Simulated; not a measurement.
```
SnO (model cell, started as layered BN type): from the cell to its phonons
1.0
     4.17306    0.00000    0.00000
    -2.08653    3.61397    0.00000
     0.00000    0.00000    5.23506
Sn O
2 2
Direct
  0.33333 0.66667 0.25000
  0.66667 0.33333 0.75000
  0.66667 0.33333 0.25000
  0.33333 0.66667 0.75000
# method: DFT PBE, scalar-relativistic, plane waves, PAW
# program: unnamed code
# settings of one run: cutoff 420 eV, 10×10×6 k-mesh, 2×2×2 q-mesh, fixed occupations
# cost: 4 runs, 24 min in all on 4 threads of Arm Neoverse V2, shared host (the runs of this entry)
# notes: The structure was built from a prototype and need not be the compound’s stable phase. The program’s warnings: phonon interpolation lacks dipole term and vibrations at or below zero. Where the field response was not run the interpolation lacks the dipole term, so the LO-TO splitting is missing from branches, density of states and sums. Spin-orbit coupling is left out, which can matter for the heavy elements here. The starting cell was built on a prototype and not taken from a measurement, so the phase need not exist. The q mesh stands for a supercell only 8.3 Å across, so branches between the solved wavevectors are rough. [rest of the remark cut]
# space group after relaxation (within 0.01 Å): P6_3/mmc
# volume per atom: 19.7 Å³
# gap on the k-mesh: 0.684 eV
# highest optical mode at the zone centre (no LO-TO term): 179 cm⁻¹
# lowest optical zone-centre mode: -288 cm⁻¹
# lowest mode on the q mesh (acoustic modes at Γ apart): -288 cm⁻¹
# highest frequency on the path or at a solved wavevector: 273 cm⁻¹
# imaginary modes on the 2×2×2 q mesh: yes
```

[Logs are printed without paths, hosts, clocks, repeated set-up lines and the standing remarks that a program may print on its own settings, such as how far it seeks lower states.]

[Hosts, paths, dates, database ids (printed as entryN), source tags and the programs' standing remarks are cut or masked in the printed files.]
